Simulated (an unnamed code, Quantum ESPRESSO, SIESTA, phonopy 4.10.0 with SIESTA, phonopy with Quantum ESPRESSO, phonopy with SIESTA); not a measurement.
# BaY (Pm-3m): what a setting does to phonons from forces, part 2 of 2

Aim: how the phonons of BaY (Pm-3m) from displaced cells move with one setting.

Quantum ESPRESSO 7.5; DFT LDA, plane waves, GBRV ultrasoft pseudopotentials (first level; the others are named where they enter).

So far, highest optical zone-centre mode (no LO-TO term) (cm⁻¹): step 5 (force constants by phonopy, Quantum ESPRESSO LDA (own cell)) 104; step 7 (from forces to phonons, cutoff 600 Ry) 137.

The structure was built from a prototype and need not be the compound's stable phase.

## (9) Forces on displaced atoms, cutoff 80 Ry

Level of this step: DFT LDA, numerical atomic orbitals (DZP), PseudoDojo norm-conserving pseudopotentials converted to PSML (SIESTA).

forces.py

```python
import os
import numpy as np
from ase.io import read, write
from ase.units import Rydberg
from ase.calculators.siesta import Siesta
from ase.calculators.siesta.parameters import Species
from glob import glob

def calculator(label):
    return Siesta(label='siesta', directory=label, command='mpirun -n 2 siesta < PREFIX.fdf > PREFIX.out', xc='PW92', basis_set='DZP',
                  energy_shift=0.002 * Rydberg, mesh_cutoff=80 * Rydberg, spin='non-polarized', pseudo_path=os.path.abspath('pseudo'), symlink_pseudos=True,
                  species=[Species(symbol=e, basis_set='DZP', pseudopotential=e + '.psml') for e in ['Ba', 'Y']],
                  fdf_arguments={'kgrid.MonkhorstPack': ['10 0 0 0.0', '0 10 0 0.0', '0 0 10 0.0'], 'SCF.DM.Tolerance': 1e-6, 'MaxSCFIterations': 200, 'SCF.MustConverge': True,
                                 'ElectronicTemperature': '0.1 eV', 'SCF.Mixer.Weight': 0.2, 'SCF.Mixer.History': 8, 'Diag.ParallelOverK': True})

forces = []
for name in sorted(glob('POSCAR-*')):
    atoms = read(name, format='vasp')
    atoms.calc = calculator(name.replace('POSCAR', 'disp'))
    forces.append(atoms.get_forces())
    print(name, 'energy', round(atoms.get_potential_energy(), 6), 'eV  largest force', round(float(abs(forces[-1]).max()), 5), 'eV/A', flush=True)
np.save('forces.npy', np.array(forces))
```

POSCAR

```
Ba Y 
 1.0000000000000000
     4.2394788999999999    0.0000000000000000    0.0000000000000000
     0.0000000000000000    4.2394788999999999    0.0000000000000000
     0.0000000000000000    0.0000000000000000    4.2394788999999999
 Ba  Y  
   1   1
Direct
  0.0000000000000000  0.0000000000000000  0.0000000000000000
  0.5000000000000000  0.5000000000000000  0.5000000000000000
```

displace.py

```python
import phonopy
from phonopy.interface.calculator import read_crystal_structure, write_supercells_with_displacements

cell, info = read_crystal_structure('POSCAR', interface_mode='vasp')
ph = phonopy.Phonopy(cell, supercell_matrix=[1, 1, 1], primitive_matrix='P')
ph.generate_displacements(distance=0.02)
write_supercells_with_displacements('vasp', ph.supercell, ph.supercells_with_displacements)
ph.save('phonopy_disp.yaml')
print(len(ph.supercells_with_displacements), 'displaced supercells of', len(ph.supercell), 'atoms')
```

Launch:

```
$ python displace.py
$ python forces.py
```

Log:

```text
POSCAR-001 energy -1875.053255 eV  largest force 0.07428 eV/A
POSCAR-002 energy -1875.053335 eV  largest force 0.07425 eV/A
```

The largest force component is 0.074 eV/Å.

## (10) From forces to phonons, cutoff 80 Ry

phonons.py

```python
import numpy as np
import phonopy

ph = phonopy.load('phonopy_disp.yaml', produce_fc=False, is_nac=False)
f = np.load('forces.npy')
ph.forces = f - f.mean(axis=1, keepdims=True)
ph.produce_force_constants()
ph.symmetrize_force_constants()
ph.run_qpoints([[0, 0, 0]])
print('THz', np.round(ph.qpoints.frequencies[0], 3))
ph.set_irreps([0, 0, 0], degeneracy_tolerance=0.05)
ph.show_irreps()
```

Launch:

```
$ python phonons.py
```

Log:

```text
THz [0.    0.    0.    4.044 4.044 4.044]

-------------------------------
  Irreducible representations
-------------------------------
q-point: [0. 0. 0.]
Point group: m-3m
Point group at q-point: m-3m

Original rotation matrices:

     1         2         3         4         5         6
 --------  --------  --------  --------  --------  --------
  1  0  0  -1  0  0   0 -1  0   0  1  0  -1  0  0   1  0  0
  0  1  0   0 -1  0   1  0  0  -1  0  0   0 -1  0   0  1  0
  0  0  1   0  0 -1   0  0  1   0  0 -1   0  0  1   0  0 -1

     7         8         9        10        11        12
 --------  --------  --------  --------  --------  --------
[...]
13        14        15        16        17        18
 --------  --------  --------  --------  --------  --------
[...]
37        38        39        40        41        42
[...]
43        44        45        46        47        48
[...]
Transformation matrix:

 1.000  0.000  0.000
 0.000  1.000  0.000
 0.000  0.000  1.000

Rotation matrices after transformation matrix:

[...]
C4        S4       C4^2       sgh       C2        sgd
[...]
C4^2       sgh       C2        sgd       C3        S6
[...]
C2        sgd       C3        S6        C4        S4
[...]
C3        S6        C2        sgd       C3        S6
[...]
C4        S4        C3        S6        C4        S4
[...]
C3        S6        C2        sgd       C3        S6
 --------  --------  --------  --------  --------  --------
[...]
C2        sgd       C3        S6        C4        S4
 --------  --------  --------  --------  --------  --------
[...]
0  0 -1   0  0  1   0  0 -1   0  0  1   0  0 -1   0  0  1
  0 -1  0   0  1  0  -1  0  0   1  0  0   0  1  0   0 -1  0

Character table:

  1 (   0.000): T1u
    ( 3,   0.0) ( 3, 180.0) ( 1,   0.0) ( 1, 180.0) ( 1, 180.0) ( 1,   0.0)
    ( 1,   0.0) ( 1, 180.0) ( 1, 180.0) ( 1,   0.0) ( 1, 180.0) ( 1,   0.0)
    ( 1, 180.0) ( 1,   0.0) ( 1, 180.0) ( 1,   0.0) ( 0,   0.0) ( 0,   0.0)
[...]
4 (   4.044): T1u
[...]
( 0,   0.0) ( 0,   0.0) ( 1, 180.0) ( 1,   0.0) ( 0,   0.0) ( 0,   0.0)
    ( 1, 180.0) ( 1,   0.0) ( 0,   0.0) ( 0,   0.0) ( 1,   0.0) ( 1, 180.0)
```

The highest optical mode goes from 104 cm⁻¹ in the first run to 135 cm⁻¹ in the same cell.

## (11) The two compared: Quantum ESPRESSO LDA GBRV ultrasoft 40 (own cell) and SIESTA LDA DZP, grid 80 Ry

Worked out from the results:

```
root-mean-square difference : 31.14 cm⁻¹
largest difference          : 31.14 cm⁻¹
```

Optical modes, paired by symmetry label. Frequencies side by side, by row:

| q (reciprocal lattice) | mode | Quantum ESPRESSO LDA GBRV ultrasoft 40 (own cell) (cm⁻¹) | SIESTA LDA DZP, grid 80 Ry (cm⁻¹) |
| --- | --- | --- | --- |
| 0 0 0 | 4 | 103.8 | 134.9 |
| 0 0 0 | 5 | 103.8 | 134.9 |
| 0 0 0 | 6 | 103.8 | 134.9 |

The largest difference on the solved modes is 31.1 cm⁻¹, 30 % of the first level's highest frequency, on a mode that goes from 104 to 135 cm⁻¹.

## (12) Displaced cells, cutoff 150 Ry

forces.py, as its differences from that of step 9:

```diff
@@ -10,3 +10,3 @@
     return Siesta(label='siesta', directory=label, command='mpirun -n 2 siesta < PREFIX.fdf > PREFIX.out', xc='PW92', basis_set='DZP',
-                  energy_shift=0.002 * Rydberg, mesh_cutoff=80 * Rydberg, spin='non-polarized', pseudo_path=os.path.abspath('pseudo'), symlink_pseudos=True,
+                  energy_shift=0.002 * Rydberg, mesh_cutoff=150 * Rydberg, spin='non-polarized', pseudo_path=os.path.abspath('pseudo'), symlink_pseudos=True,
                   species=[Species(symbol=e, basis_set='DZP', pseudopotential=e + '.psml') for e in ['Ba', 'Y']],
```

POSCAR is that of step 9.

displace.py is that of step 9.

Launch:

```
$ python displace.py
$ python forces.py
```

Log:

```text
POSCAR-001 energy -1875.05451 eV  largest force 0.07521 eV/A
POSCAR-002 energy -1875.05451 eV  largest force 0.07456 eV/A
```

The largest force component is 0.075 eV/Å.

## (13) Force constants by phonopy, cutoff 150 Ry

phonons.py is that of step 10.

Launch:

```
$ python phonons.py
```

Log:

```text
THz [-0.     0.     0.     4.111  4.111  4.111]

-------------------------------
  Irreducible representations
-------------------------------
q-point: [0. 0. 0.]
Point group: m-3m
Point group at q-point: m-3m

Original rotation matrices:

     1         2         3         4         5         6
 --------  --------  --------  --------  --------  --------
  1  0  0  -1  0  0   0 -1  0   0  1  0  -1  0  0   1  0  0
  0  1  0   0 -1  0   1  0  0  -1  0  0   0 -1  0   0  1  0
  0  0  1   0  0 -1   0  0  1   0  0 -1   0  0  1   0  0 -1

     7         8         9        10        11        12
 --------  --------  --------  --------  --------  --------
[...]
13        14        15        16        17        18
 --------  --------  --------  --------  --------  --------
[...]
37        38        39        40        41        42
[...]
43        44        45        46        47        48
[...]
Transformation matrix:

 1.000  0.000  0.000
 0.000  1.000  0.000
 0.000  0.000  1.000

[...]
C4        S4       C4^2       sgh       C2        sgd
[...]
C4^2       sgh       C2        sgd       C3        S6
[...]
C2        sgd       C3        S6        C4        S4
[...]
C3        S6        C2        sgd       C3        S6
[...]
C4        S4        C3        S6        C4        S4
[...]
C3        S6        C2        sgd       C3        S6
 --------  --------  --------  --------  --------  --------
[...]
C2        sgd       C3        S6        C4        S4
 --------  --------  --------  --------  --------  --------
[...]
0  0 -1   0  0  1   0  0 -1   0  0  1   0  0 -1   0  0  1
  0 -1  0   0  1  0  -1  0  0   1  0  0   0  1  0   0 -1  0

Character table:

  1 (  -0.000): T1u
    ( 3,   0.0) ( 3, 180.0) ( 1,   0.0) ( 1, 180.0) ( 1, 180.0) ( 1,   0.0)
    ( 1,   0.0) ( 1, 180.0) ( 1, 180.0) ( 1,   0.0) ( 1, 180.0) ( 1,   0.0)
    ( 1, 180.0) ( 1,   0.0) ( 1, 180.0) ( 1,   0.0) ( 0,   0.0) ( 0,   0.0)
[...]
4 (   4.111): T1u
[...]
( 0,   0.0) ( 0,   0.0) ( 1, 180.0) ( 1,   0.0) ( 0,   0.0) ( 0,   0.0)
    ( 1, 180.0) ( 1,   0.0) ( 0,   0.0) ( 0,   0.0) ( 1,   0.0) ( 1, 180.0)
```

The highest optical mode goes from 104 cm⁻¹ in the first run to 137 cm⁻¹ in the same cell.

## (14) The two compared: Quantum ESPRESSO LDA GBRV ultrasoft 40 (own cell) and SIESTA LDA DZP, grid 150 Ry

Numbers from this step:

```yaml
root_mean_square_difference: 33.37 cm⁻¹
largest_difference: 33.37 cm⁻¹
```

Optical modes, paired by symmetry label. Frequencies side by side, by row:

| q (reciprocal lattice) | mode | Quantum ESPRESSO LDA GBRV ultrasoft 40 (own cell) (cm⁻¹) | SIESTA LDA DZP, grid 150 Ry (cm⁻¹) |
| --- | --- | --- | --- |
| 0 0 0 | 4 | 103.8 | 137.1 |
| 0 0 0 | 5 | 103.8 | 137.1 |
| 0 0 0 | 6 | 103.8 | 137.1 |

The largest difference on the solved modes is 33.4 cm⁻¹, 32 % of the first level's highest frequency, on a mode that goes from 104 to 137 cm⁻¹.

## (15) Forces on displaced atoms, cutoff 250 Ry

forces.py, as its differences from that of step 12:

```diff
@@ -10,3 +10,3 @@
     return Siesta(label='siesta', directory=label, command='mpirun -n 2 siesta < PREFIX.fdf > PREFIX.out', xc='PW92', basis_set='DZP',
-                  energy_shift=0.002 * Rydberg, mesh_cutoff=150 * Rydberg, spin='non-polarized', pseudo_path=os.path.abspath('pseudo'), symlink_pseudos=True,
+                  energy_shift=0.002 * Rydberg, mesh_cutoff=250 * Rydberg, spin='non-polarized', pseudo_path=os.path.abspath('pseudo'), symlink_pseudos=True,
                   species=[Species(symbol=e, basis_set='DZP', pseudopotential=e + '.psml') for e in ['Ba', 'Y']],
```

POSCAR is that of step 12.

displace.py is that of step 12.

Launch:

```
$ python displace.py
$ python forces.py
```

Log:

```text
POSCAR-001 energy -1875.054421 eV  largest force 0.07474 eV/A
POSCAR-002 energy -1875.054416 eV  largest force 0.0744 eV/A
```

The largest force component is 0.075 eV/Å.

## (16) From forces to phonons, cutoff 250 Ry

phonons.py is that of step 13.

Launch:

```
$ python phonons.py
```

Log:

```text
THz [-0.     0.     0.     4.106  4.106  4.106]

-------------------------------
  Irreducible representations
-------------------------------
q-point: [0. 0. 0.]
Point group: m-3m
Point group at q-point: m-3m

Original rotation matrices:

     1         2         3         4         5         6
 --------  --------  --------  --------  --------  --------
  1  0  0  -1  0  0   0 -1  0   0  1  0  -1  0  0   1  0  0
  0  1  0   0 -1  0   1  0  0  -1  0  0   0 -1  0   0  1  0
  0  0  1   0  0 -1   0  0  1   0  0 -1   0  0  1   0  0 -1

     7         8         9        10        11        12
 --------  --------  --------  --------  --------  --------
[...]
13        14        15        16        17        18
 --------  --------  --------  --------  --------  --------
[...]
37        38        39        40        41        42
[...]
43        44        45        46        47        48
[...]
Transformation matrix:

 1.000  0.000  0.000
 0.000  1.000  0.000
 0.000  0.000  1.000

[...]
C4        S4       C4^2       sgh       C2        sgd
[...]
C4^2       sgh       C2        sgd       C3        S6
[...]
C2        sgd       C3        S6        C4        S4
[...]
C3        S6        C2        sgd       C3        S6
[...]
C4        S4        C3        S6        C4        S4
[...]
C3        S6        C2        sgd       C3        S6
 --------  --------  --------  --------  --------  --------
[...]
C2        sgd       C3        S6        C4        S4
 --------  --------  --------  --------  --------  --------
[...]
0  0 -1   0  0  1   0  0 -1   0  0  1   0  0 -1   0  0  1
  0 -1  0   0  1  0  -1  0  0   1  0  0   0  1  0   0 -1  0

Character table:

  1 (  -0.000): T1u
    ( 3,   0.0) ( 3, 180.0) ( 1,   0.0) ( 1, 180.0) ( 1, 180.0) ( 1,   0.0)
    ( 1,   0.0) ( 1, 180.0) ( 1, 180.0) ( 1,   0.0) ( 1, 180.0) ( 1,   0.0)
    ( 1, 180.0) ( 1,   0.0) ( 1, 180.0) ( 1,   0.0) ( 0,   0.0) ( 0,   0.0)
[...]
4 (   4.106): T1u
[...]
( 0,   0.0) ( 0,   0.0) ( 1, 180.0) ( 1,   0.0) ( 0,   0.0) ( 0,   0.0)
    ( 1, 180.0) ( 1,   0.0) ( 0,   0.0) ( 0,   0.0) ( 1,   0.0) ( 1, 180.0)
```

The highest optical mode goes from 104 cm⁻¹ in the first run to 137 cm⁻¹ in the same cell.

## (17) Side by side: Quantum ESPRESSO LDA GBRV ultrasoft 40 (own cell) and SIESTA LDA DZP, grid 250 Ry

Worked out from the results:

- root-mean-square difference: 33.23 cm⁻¹
- largest difference: 33.23 cm⁻¹

Optical modes, paired by symmetry label. Frequencies side by side, by row:

| q (reciprocal lattice) | mode | Quantum ESPRESSO LDA GBRV ultrasoft 40 (own cell) (cm⁻¹) | SIESTA LDA DZP, grid 250 Ry (cm⁻¹) |
| --- | --- | --- | --- |
| 0 0 0 | 4 | 103.8 | 137 |
| 0 0 0 | 5 | 103.8 | 137 |
| 0 0 0 | 6 | 103.8 | 137 |

The largest difference on the solved modes is 33.2 cm⁻¹, 32 % of the first level's highest frequency, on a mode that goes from 104 to 137 cm⁻¹.

## (18) Displaced cells, cutoff 400 Ry

forces.py, as its differences from that of step 15:

```diff
@@ -10,3 +10,3 @@
     return Siesta(label='siesta', directory=label, command='mpirun -n 2 siesta < PREFIX.fdf > PREFIX.out', xc='PW92', basis_set='DZP',
-                  energy_shift=0.002 * Rydberg, mesh_cutoff=250 * Rydberg, spin='non-polarized', pseudo_path=os.path.abspath('pseudo'), symlink_pseudos=True,
+                  energy_shift=0.002 * Rydberg, mesh_cutoff=400 * Rydberg, spin='non-polarized', pseudo_path=os.path.abspath('pseudo'), symlink_pseudos=True,
                   species=[Species(symbol=e, basis_set='DZP', pseudopotential=e + '.psml') for e in ['Ba', 'Y']],
```

POSCAR is that of step 15.

displace.py is that of step 15.

Launch:

```
$ python displace.py
$ python forces.py
```

Log:

```text
POSCAR-001 energy -1875.054429 eV  largest force 0.0744 eV/A
POSCAR-002 energy -1875.05443 eV  largest force 0.07439 eV/A
```

The largest force component is 0.074 eV/Å.

## (19) From forces to phonons, cutoff 400 Ry

phonons.py is that of step 16.

Launch:

```
$ python phonons.py
```

Log:

```text
THz [-0.  -0.  -0.   4.1  4.1  4.1]

-------------------------------
  Irreducible representations
-------------------------------
q-point: [0. 0. 0.]
Point group: m-3m
Point group at q-point: m-3m

Original rotation matrices:

     1         2         3         4         5         6
 --------  --------  --------  --------  --------  --------
  1  0  0  -1  0  0   0 -1  0   0  1  0  -1  0  0   1  0  0
  0  1  0   0 -1  0   1  0  0  -1  0  0   0 -1  0   0  1  0
  0  0  1   0  0 -1   0  0  1   0  0 -1   0  0  1   0  0 -1

     7         8         9        10        11        12
 --------  --------  --------  --------  --------  --------
[...]
13        14        15        16        17        18
 --------  --------  --------  --------  --------  --------
[...]
37        38        39        40        41        42
[...]
43        44        45        46        47        48
[...]
Transformation matrix:

 1.000  0.000  0.000
 0.000  1.000  0.000
 0.000  0.000  1.000

Rotation matrices after transformation matrix:

[...]
C4        S4       C4^2       sgh       C2        sgd
[...]
C4^2       sgh       C2        sgd       C3        S6
[...]
C2        sgd       C3        S6        C4        S4
[...]
C3        S6        C2        sgd       C3        S6
[...]
C4        S4        C3        S6        C4        S4
[...]
C3        S6        C2        sgd       C3        S6
 --------  --------  --------  --------  --------  --------
[...]
C2        sgd       C3        S6        C4        S4
 --------  --------  --------  --------  --------  --------
[...]
0  0 -1   0  0  1   0  0 -1   0  0  1   0  0 -1   0  0  1
  0 -1  0   0  1  0  -1  0  0   1  0  0   0  1  0   0 -1  0

Character table:

  1 (  -0.000): T1u
    ( 3,   0.0) ( 3, 180.0) ( 1,   0.0) ( 1, 180.0) ( 1, 180.0) ( 1,   0.0)
    ( 1,   0.0) ( 1, 180.0) ( 1, 180.0) ( 1,   0.0) ( 1, 180.0) ( 1,   0.0)
    ( 1, 180.0) ( 1,   0.0) ( 1, 180.0) ( 1,   0.0) ( 0,   0.0) ( 0,   0.0)
[...]
4 (   4.100): T1u
[...]
( 0,   0.0) ( 0,   0.0) ( 1, 180.0) ( 1,   0.0) ( 0,   0.0) ( 0,   0.0)
    ( 1, 180.0) ( 1,   0.0) ( 0,   0.0) ( 0,   0.0) ( 1,   0.0) ( 1, 180.0)
```

The highest optical mode goes from 104 cm⁻¹ in the first run to 137 cm⁻¹ in the same cell.

## (20) Side by side: Quantum ESPRESSO LDA GBRV ultrasoft 40 (own cell) and SIESTA LDA DZP, grid 400 Ry

Worked out from the results:

```
root-mean-square difference : 33.03 cm⁻¹
largest difference          : 33.03 cm⁻¹
```

Optical modes, paired by symmetry label. Frequencies side by side, by row:

| q (reciprocal lattice) | mode | Quantum ESPRESSO LDA GBRV ultrasoft 40 (own cell) (cm⁻¹) | SIESTA LDA DZP, grid 400 Ry (cm⁻¹) |
| --- | --- | --- | --- |
| 0 0 0 | 4 | 103.8 | 136.8 |
| 0 0 0 | 5 | 103.8 | 136.8 |
| 0 0 0 | 6 | 103.8 | 136.8 |

The largest difference on the solved modes is 33.0 cm⁻¹, 32 % of the first level's highest frequency, on a mode that goes from 104 to 137 cm⁻¹.

## (21) All levels side by side

Results are set side by side.

Optical modes at the zone centre, no LO-TO term. Levels:

| level | volume (Å³/atom) | highest (cm⁻¹) | median (cm⁻¹) | lowest optical (cm⁻¹) | imaginary modes |
| --- | --- | --- | --- | --- | --- |
| Quantum ESPRESSO LDA GBRV ultrasoft 40 (own cell) | 38.1 | 103.8 | 103.8 | 103.8 | 0 |
| SIESTA LDA DZP, grid 600 Ry | 38.1 | 136.9 | 136.9 | 136.9 | 0 |
| SIESTA LDA DZP, grid 80 Ry | 38.1 | 134.9 | 134.9 | 134.9 | 0 |
| SIESTA LDA DZP, grid 150 Ry | 38.1 | 137.1 | 137.1 | 137.1 | 0 |
| SIESTA LDA DZP, grid 250 Ry | 38.1 | 137 | 137 | 137 | 0 |
| SIESTA LDA DZP, grid 400 Ry | 38.1 | 136.8 | 136.8 | 136.8 | 0 |

The highest mode spans 103.8 to 137.1 cm⁻¹ over the rows.

## (22) Results

```
space group after relaxation                                                       : Pm-3m
highest and lowest optical mode, Quantum ESPRESSO LDA GBRV ultrasoft 40 (own cell) : 104 and 104 cm⁻¹
highest and lowest optical mode, SIESTA LDA DZP, grid 600 Ry                       : 137 and 137 cm⁻¹
highest and lowest optical mode, SIESTA LDA DZP, grid 80 Ry                        : 135 and 135 cm⁻¹
highest and lowest optical mode, SIESTA LDA DZP, grid 150 Ry                       : 137 and 137 cm⁻¹
highest and lowest optical mode, SIESTA LDA DZP, grid 250 Ry                       : 137 and 137 cm⁻¹
highest and lowest optical mode, SIESTA LDA DZP, grid 400 Ry                       : 137 and 137 cm⁻¹
highest optical zone-centre mode (no LO-TO term) (first level)                     : 103.8 cm⁻¹
```

In words: Beside grid 600 Ry, grid 150 Ry, grid 250 Ry and grid 400 Ry hold all modes within the tolerance of 1 cm⁻¹, while grid 80 Ry moves one by 2.0 cm⁻¹. Against the plane-wave reference grid 600 Ry misses by 32 % of its highest frequency (root mean square), an offset that the series doesn't resolve (program, basis, potentials). With Quantum ESPRESSO LDA the optical modes of BaY at the zone centre lie at 104 cm⁻¹, so it is stable at Γ. No row of the table has an imaginary mode at the zone centre; other wavevectors were not solved. All members share one cell. These are harmonic frequencies at zero temperature: anharmonic shifts and linewidths and thermal expansion are left out. Spin-orbit coupling is left out, which can matter for the heavy elements here. In a metal the frequencies hang on the k mesh and the smearing, most of all near Kohn anomalies. The runs are without spin polarisation, although the cell has an odd electron count or an open d or f shell, so a magnetic state was not tested. The unnamed code's run uses PAW files made for PBE under another functional. The structure is a hypothetical one, built on a prototype. The electrons are smeared by 0.1 eV in the forces, which acts like an electron temperature; in a metal or semimetal, modes can move by several per cent with it and with the k mesh.

[Host names and launcher messages were left out of these logs when they were recorded.]

[Logs are printed without paths, hosts, clocks, repeated set-up lines and the standing remarks that a program may print on its own settings, such as how far it seeks lower states.]

[Hosts, paths, dates, database ids (printed as entryN), source tags and the programs' standing remarks are cut or masked in the printed files.]
